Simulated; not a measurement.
# Simulated STM of Ti(0001)-(√3×√3)R30°-As, hcp site, part 2 of 2

What would an STM show on Ti(0001)-(√3×√3)R30°-As, hcp site at several biases?

Plane-wave DFT, PBE-D3(BJ), built-in PAW (the session's first sound run).

So far, work function, upper face (eV): step 2 (relaxing the slab) 5.07; step 3 (band densities for the images) 5.04.

**4. Varying the input**

A run with a changed input: it repeats the earlier run that gave the images with kpoints.mp_grid.grid from [12, 12, 1] to [4, 4, 1]; its output block differs too.

Input file input.yaml:

```yaml
crystal:
  lattice:
    - [5.1095498823, 0.0, 0.0]
    - [2.5547749412, 4.425, 0.0]
    - [0.0, 0.0, 26.3060732419]
  atoms:
    - { symbol: Ti, position: [0.0, 0.3333333333, 0.3231193011] }
    - { symbol: Ti, position: [0.3333333333, 0.6666666667, 0.3231193011] }
    - { symbol: Ti, position: [0.6666666667, 0.0, 0.3231193011] }
    - { symbol: Ti, position: [-1.7e-09, 0.0, 0.4121595762] }
    - { symbol: Ti, position: [0.333333335, 0.3333333317, 0.4121595762] }
    - { symbol: Ti, position: [0.6666666667, 0.6666666683, 0.4121595762] }
    - { symbol: Ti, position: [0.0, 0.3333333333, 0.5002503971] }
    - { symbol: Ti, position: [0.3333333333, 0.6666666667, 0.5002503971] }
    - { symbol: Ti, position: [0.6666666667, 0.0, 0.4978631567] }
    - { symbol: Ti, position: [-0.0113036821, 0.0, 0.5833548621] }
    - { symbol: Ti, position: [0.3446370154, 0.3220296512, 0.5833548621] }
    - { symbol: Ti, position: [0.6666666667, 0.6779703488, 0.5833548621] }
    - { symbol: As, position: [0.6666666667, 1.0, 0.6564982743] }
kpoints:
  mp_grid: { grid: [4, 4, 1] }
hamiltonian:
  xc: pbe
  dispersion: d3bj
scf:
  occupations: { method: fermi_dirac, width: 0.05 }
  convergence: { dr2_threshold: 1.0e-09 }
  n_extra_bands: 26
efield:
  axis: 3
  dipole_correction: true
  ramp_position: 0.97
  ramp_width: 0.06
output:
  band_densities: [{ e_range: [-1.0, 0] }, { e_range: [0, 1.0] }]
  write_potential: true
  write_density: true
  volumetric_format: npy
```

The run is started by

```bash
$ dft run input.yaml --threads 4 --pin off --max-ram 6144MiB --backend cpu --events-out ev --progress --plain --runs-dir out
```

The job ended after 18 s (4 threads of Arm Neoverse V1, shared host; peak memory 1.3 GiB; 56 s of CPU time).

```csv
quantity,this run,earlier run,difference
"work function, upper face (eV)",5.020,5.039,-0.019
"work function, lower face (eV)",4.469,4.448,0.021
dipole along the normal (e·Å),-0.06879,-0.07383,0.0050
decay constant at -1 V (Å⁻¹),1.327,1.334,-0.0068
"corrugation at -1 V, setpoint from 3.5 Å (Å)",1.117,1.162,-0.045
decay constant at +1 V (Å⁻¹),1.205,1.213,-0.0085
"corrugation at +1 V, setpoint from 3.5 Å (Å)",0.5548,0.5573,-0.0025
```

What moves beyond 0.01 in its unit (for the dipole 0.5 % and 5e-5 e·Å, for corrugations under 0.1 Å a tenth of their size): dipole along the normal (+0.00504 e·Å), corrugation at -1 V, setpoint from 3.5 Å (-0.045 Å), work function, lower face (+0.0213 eV) and work function, upper face (-0.019 eV).

The change shows in the results, which are not taken further.

**5. Varying the input: scf.n_extra_bands = 8**

Another changed input: it repeats the earlier run that gave the images with scf.n_extra_bands from 26 to 8; its output block differs too.

Edit input.yaml of step 4 so:

```diff
@@ -20,3 +20,3 @@
 kpoints:
-  mp_grid: { grid: [4, 4, 1] }
+  mp_grid: { grid: [12, 12, 1] }
 hamiltonian:
@@ -27,3 +27,3 @@
   convergence: { dr2_threshold: 1.0e-09 }
-  n_extra_bands: 26
+  n_extra_bands: 8
 efield:
```

Wall time 1.7 min (4 threads); peak memory 2.2 GiB.

Tip height over the top atom over a1 and a2. Constant current at the density 1.092e-05 e/Å^3, sample bias -1 V.

Ten even steps from '_' (2.74 Å) to '@' (3.90 Å):
```
**++--::::--++**##%%@@@@@@@@@@@@%%##
##++==::::::==++##%%%%@@@@@@@@@@%%%%
##**==--....--==**##%%%%@@@@@@@@%%%%
##**==--......--==**####%%%%%%%%%%##
**++==--..____..--==++**####%%%%####
**++==--..______..--==++****######**
++==--::....____....::--==++++****++
==----::::..........::::----========
--::::::::::--------::::::::::------
....::::----==========----::::......
__....::--==++++****++++==--::....__
____..--==++****######****++==--..__
____..--==++**####%%%%####**++==--..
......--==**####%%%%%%%%%%####**==--
--....--==**##%%%%@@@@@@@@%%%%##**==
==::::::==++##%%%%@@@@@@@@@@%%%%##++
++--::::--++**##%%@@@@@@@@@@@@%%##**
**==--::--==**##%%@@@@@@@@@@@@@@%%##
```
Columns: a1 from 0 to 0.944; rows upwards: a2 from 0 to 0.944.

Tip height over the top atom over a1 and a2. Constant current at the density 1.767e-05 e/Å^3, sample bias +1 V.

Ten even steps from '0' (3.21 Å) to '9' (3.77 Å):
```
543112356889999987
643211245789999887
643211134678898887
543210013467788876
543100002345677766
432100001234556655
322110000123344444
221111100111233333
111112221111112221
011123333322111110
001233444443221100
001234556655432100
000234567776654310
100134677888765432
211134678898887643
321124578999988764
431123568899999875
532112467899999876
```
Columns: a1 from 0 to 0.944; rows upwards: a2 from 0 to 0.944.

```csv
quantity,this run,earlier run,difference
"work function, upper face (eV)",5.039,5.039,-1.7e-5
"work function, lower face (eV)",4.448,4.448,2.3e-5
dipole along the normal (e·Å),-0.07383,-0.07383,5.0e-6
decay constant at -1 V (Å⁻¹),1.334,1.334,6.6e-7
"corrugation at -1 V, setpoint from 3.5 Å (Å)",1.162,1.162,5.6e-7
decay constant at +1 V (Å⁻¹),1.213,1.213,-6.7e-6
"corrugation at +1 V, setpoint from 3.5 Å (Å)",0.5573,0.5573,-7.2e-6
```

Nothing in the table moves by 0.01 in its unit (for the dipole 0.5 % and 5e-5 e·Å).

**6. Summary of results**

* work function: 5.04 eV
* filled states, sample bias -0.3 V, setpoint the mean density at 3.5 Å: corrugation 0.88 Å, highest over As
* filled states, sample bias -1 V, setpoint the mean density at 3.5 Å: corrugation 1.2 Å, highest over As
* filled states, sample bias -2 V, setpoint the mean density at 3.5 Å: corrugation 0.96 Å, highest over As
* empty states, sample bias +0.3 V, setpoint the mean density at 3.5 Å: corrugation 0.34 Å, highest over As
* empty states, sample bias +1 V, setpoint the mean density at 3.5 Å: corrugation 0.56 Å, highest over As
* empty states, sample bias +2 V, setpoint the mean density at 3.5 Å: corrugation 0.82 Å, highest over As

What this shows: The bright spots lie over As in the filled states and over As in the empty states, with corrugations from 0.34 to 1.2 Å. Between 3 and 5 Å the density falls as exp(−2κz) with κ from 1.09 to 1.37 Å⁻¹, so the current drops by a factor of 8.8 to 16 per ångström. The Tersoff-Hamann model takes an s-wave tip and leaves out forces between tip and sample. The in-plane cell was held at the value typed in, not relaxed. Spin-orbit coupling is left out.

[Logs are printed without paths, hosts, clocks, repeated set-up lines and the standing remarks that a program may print on its own settings, such as how far it seeks lower states.]

[Hosts, paths, dates, database ids (printed as entryN), source tags and the programs' standing remarks are cut or masked in the printed files.]
